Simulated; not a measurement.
## ScAlB4 (built on the sites of a database entry of ScB2), mode at q = (0, -0.5, -0.5) of 184.6i cm⁻¹, pattern of space group no. 31: energy from the parent against largest atomic shift, fitted and tested on a withheld row

System: ScAlB4 (built on the sites of a database entry of ScB2), mode at q = (0, -0.5, -0.5) of 184.6i cm⁻¹, pattern of space group no. 31, 2 Sc, 2 Al and 8 B in the cell. Cell as run: a = 4.235, b = 4.235, c = 5.989 Å, angles 90.0, 90.0, 90.0°, 12 atoms. From the study “What ScAlB4 (built on the sites of a database entry of ScB2) distorts into”.

Method: DFT LDA, scalar-relativistic, plane waves, PAW. Settings shared by all rows: cutoff 420 eV, Methfessel-Paxton occupations, smearing width 0.2 eV. Each path keeps the symmetry of its pattern, so a lower phase may lie along a pattern not tried. The starting cell was built on a prototype and not taken from a measurement, so the phase need not exist.

The table, with one value held back:

```
largest atomic shift (Å)  energy from the parent (meV/atom)
                       0                                0.0
                    0.04                               -0.8
                    0.08                               -3.2
                    0.14                               -8.8
                    0.22                                  ?
                    0.32                              -23.0
                    0.45                                1.5
                     0.6                              114.1
```

Q: What energy from the parent should the row at largest atomic shift = 0.22 Å hold? Fit a suitable law to the other rows.

**Law.** Measured from the parent, where it is zero, the energy is expanded in even powers of the amplitude, as for a mode whose two signs are alike. In symbols, E = c2 u² + c4 u⁴ + c6 u⁶, with energy from the parent in meV/atom.

**Fit.** Least squares on 6 rows gives c2 = -493.755, c4 = 2763.82 and c6 = -1421.99.

```
largest atomic shift (Å)  computed     fit  computed − fit
                    0.04      -0.8   -0.78           -0.02
                    0.08      -3.2   -3.05           -0.15
                    0.14      -8.8   -8.63           -0.17
                    0.32     -23.0  -23.11            0.11
                    0.45       1.5    1.54           -0.04
                     0.6     114.1  114.09            0.01
```

The quadratic term is negative, so the parent is unstable along this mode; the fit's minimum lies at u = 0.311 Å, 23.2 meV/atom down.

**Prediction.** At largest atomic shift = 0.22 Å the law predicts -17.58 meV/atom. The computed value is -17.7 meV/atom, 0.12 below the prediction. The row lies between fitted rows, so this is an interpolation. The miss is about equal to the rms residual of the fit, 0.11.

Measured cost of this study's runs, whether or not they are used above (LDA, ScAlB4, cutoff 420 eV), all on 8 threads of Arm Neoverse N1, shared host:

| run | atoms | k-mesh | q-mesh | runs | wall time |
| --- | --- | --- | --- | --- | --- |
| SCF | 6 | 6×6×6 | – | 1 | 0.76 s |
| cell relaxation | 6 | 6×6×6 | – | 1 | 10 s |
| cell relaxation | 6 | 10×10×10 | – | 1 | 7.1 s |
| SCF | 6 | 10×10×10 | – | 1 | 1.5 s |
| cell relaxation | 6 | 12×12×12 | – | 1 | 9.9 s |
| DFPT phonons | 6 | 12×12×12 | – | 1 | 55 s |
| DFPT phonons | 6 | 12×12×12 | 4×4×4 | 1 | 20 min |
| SCF | 12 | 8×8×6 | – | 8 | 5.3 to 8.9 s each |

[Logs are printed without paths, hosts, clocks, repeated set-up lines and the standing remarks that a program may print on its own settings, such as how far it seeks lower states.]

[Hosts, paths, dates, database ids (printed as entryN), source tags and the programs' standing remarks are cut or masked in the printed files.]
